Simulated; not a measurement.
Entries from a set of simulations; values are calculated unless marked as measured.

```xyz
5
Lattice="5.224 0.000 0.000 0.000 5.224 0.000 0.000 0.000 5.224" Properties=species:S:1:pos:R:3 pbc="T T T" subject="MgBiS3 (built on the sites of a database entry of BaBiO3): from the cell to its phonons" method="DFT RPBE, scalar-relativistic, plane waves, PAW" program="unnamed code" settings_of_one_run="cutoff 420 eV, 8×8×8 k-mesh, 2×2×2 q-mesh, Methfessel-Paxton occupations, smearing width 0.2 eV" cost="5 runs, 2 min in all on 8 threads of Intel Xeon Platinum 8488C (Sapphire Rapids), shared host (the runs of this entry)" notes="The structure was built from a prototype and need not be the compound’s stable phase. The program’s warnings: vibrations at or below zero. With no gap, or one that is small against the smearing, the frequencies hang on the k mesh and the smearing, most of all near Kohn anomalies. The phonon runs are without spin polarisation, although the cell has an odd electron count. Spin-orbit coupling is left out, which can matter for the heavy elements here. The starting cell was built on a prototype and not taken from a measurement, so the phase need not exist. These are harmonic frequencies at zero temperature: anharmonic shifts, linewidths and thermal expansion are left out." space_group_after_relaxation_within_0p01_a="Pm-3m" volume_per_atom="28.5 Å³" electronic_character="no gap on this mesh" highest_optical_mode_at_the_zone_centre_no_lo_to_term="266 cm⁻¹" lowest_optical_zone_centre_mode="-193 cm⁻¹" lowest_mode_on_the_q_mesh_acoustic_modes_at_gamma_apart="-193 cm⁻¹" highest_frequency_on_the_path_or_at_a_solved_wavevector="341 cm⁻¹" imaginary_modes_on_the_2x2x2_q_mesh="yes"
Mg    2.612    2.612    2.612
Bi    0.000    0.000    0.000
S     0.000    2.612    0.000
S     2.612    0.000    0.000
S     0.000    0.000    2.612
```

[Logs are printed without paths, hosts, clocks, repeated set-up lines and the standing remarks that a program may print on its own settings, such as how far it seeks lower states.]

[Hosts, paths, dates, database ids (printed as entryN), source tags and the programs' standing remarks are cut or masked in the printed files.]
